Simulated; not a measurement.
# Metal on semiconductor: SiC/AlN/TiC, part 3 of 4

Wanted: barrier heights, local density of states and T(E) for SiC/AlN/TiC. The semiconductor is SiC zinc blende(111), undoped, with its far face capped by hydrogen, and the metal is TiC rock salt(111), with AlN wurtzite(0001) between them (whole bilayers). After relaxation the nearest pair at the metal is C–N at 2.32 Å, along the normal. The common net has a side of 3.097 Å, which strains the semiconductor by +0.0 %, the layer between by -1.1 % and the metal by +1.1 %, against typed lattice constants near PBE's. The first steps treat the bulk crystals alone.

PBE DFT, plane waves, PAW files (the session's first sound run).

So far. Step 4 (Relaxing the interfaces): The largest force component on a free atom ends at 0.021 eV/Å. The work functions of the outer faces are 1.95 and 6.72 eV.

### 5. The contact's transmission, atomic planes in the barrier 8, gap between the electrodes 11.77 Å

This step: PBE DFT, plane waves, PAW files; ballistic transmission by layer matching between semi-infinite leads.

System of this step: SiC/AlN/TiC. The cell holds 49 atoms: 20 C, 10 Si, 4 N, 4 Al, 10 Ti and 1 H. Cell: a = 3.097 Å, b = 3.097 Å, c = 87.763 Å, α = 90.0°, β = 90.0°, γ = 120.0°. Regions: left electrode, 20 atoms (10 C and 10 Si); barrier, 8 atoms (4 N and 4 Al); right electrode, 20 atoms (10 C and 10 Ti). Vacuum lies along c.

The semiconductor is one lead and the metal the other. The lead's open channels mark its band edges against the Fermi level.

File input.yaml:

```yaml
crystal:
  lattice:
    - [3.097, 0.0, 0.0]
    - [-1.5485, 2.6820806755, 0.0]
    - [0.0, 0.0, 87.7627646637]
  atoms:
    - { symbol: C, position: [0.66666667, 0.33333333, 0.1720547439] }
    - { symbol: Si, position: [0.0, 0.0, 0.1792572214] }
    - { symbol: C, position: [0.0, 0.0, 0.2008673325] }
    - { symbol: Si, position: [0.33333333, 0.66666667, 0.20806981] }
    - { symbol: C, position: [0.33333333, 0.66666667, 0.2296799211] }
    - { symbol: Si, position: [0.66666667, 0.33333333, 0.2368823985] }
    - { symbol: C, position: [0.66666667, 0.33333333, 0.2584925097] }
    - { symbol: Si, position: [0.0, 0.0, 0.2656949871] }
    - { symbol: C, position: [0.0, 0.0, 0.2873050982] }
    - { symbol: Si, position: [0.33333333, 0.66666667, 0.2945075757] }
    - { symbol: C, position: [0.33333333, 0.66666667, 0.3161176868] }
    - { symbol: Si, position: [0.66666667, 0.33333333, 0.3233201643] }
    - { symbol: C, position: [0.66666667, 0.33333333, 0.3449302754] }
    - { symbol: Si, position: [0.0, 0.0, 0.3521327529] }
    - { symbol: C, position: [0.0, 0.0, 0.373742864] }
    - { symbol: Si, position: [0.33333333, 0.66666667, 0.3809453414] }
    - { symbol: C, position: [0.33333333, 0.66666667, 0.4025554526] }
    - { symbol: Si, position: [0.66666667, 0.33333333, 0.40975793] }
    - { symbol: C, position: [0.66666667, 0.33333333, 0.4315425334] }
    - { symbol: Si, position: [0.0, 0.0, 0.4382760096] }
    - { symbol: "N", position: [0.0, 0.0, 0.4588579956] }
    - { symbol: Al, position: [0.33333333, 0.66666667, 0.4667298854] }
    - { symbol: "N", position: [0.33333333, 0.66666667, 0.4878818493] }
    - { symbol: Al, position: [0.0, 0.0, 0.4957892248] }
    - { symbol: "N", position: [0.0, 0.0, 0.5169502883] }
    - { symbol: Al, position: [0.33333333, 0.66666667, 0.5248352118] }
    - { symbol: "N", position: [0.33333333, 0.66666667, 0.545960303] }
    - { symbol: Al, position: [0.0, 0.0, 0.5554711511] }
    - { symbol: C, position: [0.33333333, 0.66666667, 0.5724397047] }
    - { symbol: Ti, position: [0.66666667, 0.33333333, 0.5848077181] }
    - { symbol: C, position: [0.0, 0.0, 0.5996955752] }
    - { symbol: Ti, position: [0.33333333, 0.66666667, 0.6138593088] }
    - { symbol: C, position: [0.66666667, 0.33333333, 0.6280230423] }
    - { symbol: Ti, position: [0.0, 0.0, 0.6421867759] }
    - { symbol: C, position: [0.33333333, 0.66666667, 0.6563505094] }
    - { symbol: Ti, position: [0.66666667, 0.33333333, 0.6705142429] }
    - { symbol: C, position: [0.0, 0.0, 0.6846779765] }
    - { symbol: Ti, position: [0.33333333, 0.66666667, 0.69884171] }
    - { symbol: C, position: [0.66666667, 0.33333333, 0.7130054435] }
    - { symbol: Ti, position: [0.0, 0.0, 0.7271691771] }
    - { symbol: C, position: [0.33333333, 0.66666667, 0.7413329106] }
    - { symbol: Ti, position: [0.66666667, 0.33333333, 0.7554966441] }
    - { symbol: C, position: [0.0, 0.0, 0.7696603777] }
    - { symbol: Ti, position: [0.33333333, 0.66666667, 0.7838241112] }
    - { symbol: C, position: [0.66666667, 0.33333333, 0.7979878448] }
    - { symbol: Ti, position: [0.0, 0.0, 0.8121515783] }
    - { symbol: C, position: [0.33333333, 0.66666667, 0.8263153118] }
    - { symbol: Ti, position: [0.66666667, 0.33333333, 0.8404790454] }
    - { symbol: H, position: [0.66666667, 0.33333333, 0.1595209546] }
kpoints:
  mp_grid: { grid: [12, 12, 1] }
scf:
  occupations: { method: fermi_dirac, width: 0.1 }
  max_iter: 150
hamiltonian:
  xc: pbe
efield:
  axis: 3
  dipole_correction: true
output:
  transmission:
    kmesh: [18, 18]
    e_range: [-2.5, 2.5]
    de: 0.05
    leads: [[8, 10], [38, 40]]
  dos: { projected: true, e_range: [-6, 5], de: 0.05 }
  write_potential: true
  write_density: true
  volumetric_format: npy
```

Launch:

```bash
dft run input.yaml --threads 4 --pin off --max-ram 12288MiB --backend cpu --events-out ev --progress --plain --runs-dir out
```

Numbers of over 12 decimals in the logs are rounded to 6 here.

The log of the run:

```text
[...]
Crystal: 49 atoms, lattice volume = 728.993 Å³
Basis set: ecut = 420 eV, 14201 PW (Γ)
Bands: 186, of which v1, the nominal top of the filled ones, is band 137 counted from 1 (136 counted from 0)
Symmetry: 6 space group operations
[...]
k-points: 19 of 144 (time reversal used)
[...]
SCF iter   1: F=—  HF=-40102.634268 eV  |F-HF|=—  |Δ(HF+E_count)|=         —  Δρ=8.14e-3  dr2=5.40e1  ethr=1.77e-3  p=-0.057 e·Å  D=-1.40e-2 V/Å  ΔV_dip=1.23 eV  dr2_dipole=2.73e1  V_vac-E_F(+/−)=4.34/3.11 eV  ⟨swp⟩=9.2  Hψ=18221  notcnv=0  defer=165
[...]
SCF iter  30: F=-40102.339537 eV  HF=-40102.339537 eV  |F-HF|=3.17e-8  |Δ(HF+E_count)|=   2.20e-8  Δρ=1.64e-6  dr2=3.80e-8  ethr=3.66e-11  p=-0.076 e·Å  D=-1.89e-2 V/Å  ΔV_dip=1.66 eV  dr2_dipole=1.19e-10  V_vac-E_F(+/−)=4.53/2.87 eV  ⟨swp⟩=23.9  Hψ=23743  notcnv=0
SCF 1 converged in 30 iterations: F = -40102.339537 eV  dr2 = 3.80e-8
[...]
transmission: 243 of 2405 steps passed
transmission: 487 of 2405 steps passed
[...]
transmission: 2405 of 2405 steps passed
WARN: The output density's exchange-correlation potential varies sharply where the density is thin. Do not read a vacuum level from v_tot or v_xc, or from such a field of the output density. On a cell that repeats whose density bears no net charge and no dipole along the vacuum's axis use v_es (v_loc + v_h of the components); under efield.dipole_correction with no amplitude use v_es + v_field, which holds any externa [...]
SCF converged after 30 iterations
Free energy (F): -40102.339537 eV
[...]
Internal energy: -40102.016974 eV  (E = F + TS)
E sigma→0 (E₀):  -40102.178256 eV
Entropy (-TS):   -0.322564 eV (-6.583 meV/atom)
Fermi energy:    7.211318 eV
Dipole field:    D = -0.018899 V/Å  (p = -0.076137 e·Å, saw-weighted, corrected)
Work function:   Φ+ = 4.5300 eV   Φ− = 2.8714 eV
[...]
--- Band table (eV; the first three rows and the last of 19) ---
  k-point 0: bands = [... 133 lower, 7.5268, 7.8235, 7.8569, 7.8569, 8.1874, 8.1874, 8.3078, 8.3078, ... 45 higher]
  k-point 1: bands = [... 133 lower, 7.2715, 7.3021, 7.5818, 7.6839, 7.8268, 8.0031, 8.0283, 8.2485, ... 45 higher]
  k-point 2: bands = [... 133 lower, 6.8303, 6.9406, 7.1106, 7.2071, 7.4445, 7.7465, 8.0099, 8.2536, ... 45 higher]
  k-point 18: bands = [... 133 lower, 5.0985, 5.3266, 7.1503, 7.2278, 7.5311, 9.0354, 9.1921, 9.4041, ... 45 higher]
--- Transmission ---
  basis      : 73 plane waves across, 65 finite elements along
  points     : 37, standing for a mesh of 18 x 18
  energies   : 101 from -2.500000 to 2.500000 eV about the Fermi level, 0.050000 eV apart; the leads are filled to 0.000000 eV, and channels, transmission and decay are at 0.000000 eV
  crystal 0  : C1Si1, at the sites [8, 10], period 2.5287 Å, over 22.76 Å; its Hamiltonian steps by up to 45.3 meV: too much for a lead, lay more layers or, if its atoms are ordered, name the step of that order
    offset         : up to 0.0000 Å between an atom of the period and one for which it stands
    channels       : 9.259259e-3 a spin
    conductance    : none, the energies end too early or step too widely for 300 K: set another output.transmission.e_range or a lower de, or, where they end at an eighth of basis.ecutwfc, a higher one
    slowest decay  : 0.0958 /Å at (0.4444, 0.0000)
  crystal 1  : Ti1C1, at the sites [38, 40], period 2.4861 Å, over 22.37 Å; its Hamiltonian steps by up to 10.1 meV
[...]
channels       : 3.981481e-1 a spin
[...]
slowest decay  : 0.0057 /Å at (0.1667, 0.0000)
  junction   : crystal 0 to crystal 1, 26.48 to 61.24 Å
    transmission   : 0.000000e0 a spin
[...]
```

The job ended after 4.8 min (4 threads of Intel Xeon Platinum 8559C (Emerald Rapids), shared host; peak memory 4.6 GiB; 18 min of CPU time).

This step gave:

| Property | Result |
| --- | --- |
| free energy | -40102.3395 eV |
| Fermi energy | 7.211 eV |
| level to which the leads are filled | 0 eV from the Fermi level |
| transmission at the Fermi level (a spin, zone mean) | 0 |
| channels of the lower lead | 0.009259 |
| channels of the upper lead | 0.3981 |
| potential step in the lower lead | 45.3 meV |
| potential step in the upper lead | 10.1 meV |
| work function, upper face | 4.530 eV |
| work function, lower face | 2.871 eV |
| dipole moment | -0.07614 e·Å |
| dipole field | -0.01890 V/Å |

One spin. Transmission, zone mean against energy, zero at the Fermi level:

| energy (eV) | transmission, zone mean |
| --- | --- |
| -2.400 | 0.00283 |
| -2.200 | 0.00144 |
| -2.000 | 7.1e-4 |
| -1.800 | 2.9e-4 |
| -1.600 | 1.3e-4 |
| -1.400 | 4.4e-6 |
| -1.200 | 0 |
| -1.000 | 0 |
| -0.800 | 0 |
| -0.600 | 0 |
| -0.400 | 0 |
| -0.200 | 0 |
| 0.000 | 0 |
| 0.200 | 9.6e-5 |
| 0.400 | 1.7e-4 |
| 0.600 | 3.2e-4 |
| 0.800 | 3.6e-4 |
| 1.000 | 5.0e-4 |
| 1.200 | 8.0e-4 |
| 1.400 | 0.00102 |
| 1.600 | 0.00174 |
| 1.800 | 0.00268 |
| 2.000 | 0.00409 |
| 2.200 | 0.00831 |
| 2.400 | 0.0345 |

One spin. Table of open channels, zone mean by energy, zero at the Fermi level:

```csv
energy (eV),lower lead,upper lead
-2.400,1.05,2.14
-2.200,0.75,2.12
-2.000,0.583,1.90
-1.800,0.398,1.75
-1.600,0.213,1.53
-1.400,0.0463,1.31
-1.200,0,1.19
-1.000,0,1.06
-0.800,0,0.889
-0.600,0,0.685
-0.400,0,0.519
-0.200,0,0.333
0.000,0.00926,0.398
0.200,0.0278,0.426
0.400,0.0648,0.593
0.600,0.120,0.648
0.800,0.176,0.864
1.000,0.213,0.910
1.200,0.306,1.08
1.400,0.343,1.15
1.600,0.398,1.15
1.800,0.528,1.36
2.000,0.602,1.38
2.200,0.639,1.60
2.400,0.713,1.60
```

Projected DOS an atom over height of the atomic layer and energy from the Fermi level. Layers: H C Si C Si C Si C Si C Si C Si C Si C Si C Si C Si N Al N Al N Al N Al C Ti C Ti C Ti C Ti C Ti C Ti C Ti C Ti C Ti C Ti; projections on atoms miss part of the total, and the computed bands can run out at the top of the range; a column is the mean of 4 neighbouring layers, the last of those left over.

Ten even steps from '_' (0.00 states/eV) to '@' (2.59 states/eV), each cell a mean:
```
__________________________
__......................::
..........__..==##******::
__..........__::--------::
__________..__::++++++++##
__________..__..::------##
______________..::..::::@@
________________........**
__________________....__--
________________________@@
______________..______..@@
__________________....____
______________............
______________::::::::::::
........____..::========::
..::......__::::========::
....::::..__::..::::::::..
....::::::..::..::::::::..
..::::::::::::........::..
........::::..________..__
..........::..____________
..........::..____________
```
Columns: height of the atomic layer (Å) from 15.6 to 73.8 (not evenly spaced); rows upwards: energy from the Fermi level (eV) from -6 to 5.

The semiconductor's channels close between -1.40 and +0.00 eV. In the worse lead the potential repeats within 45 meV, which the program flags as too much for a lead, so a field runs through the lead, as a polar stacking gives, or the lead is short.

[end of part 3 of 4]

[Logs are printed without paths, hosts, clocks, repeated set-up lines and the standing remarks that a program may print on its own settings, such as how far it seeks lower states.]

[Hosts, paths, dates, database ids (printed as entryN), source tags and the programs' standing remarks are cut or masked in the printed files.]
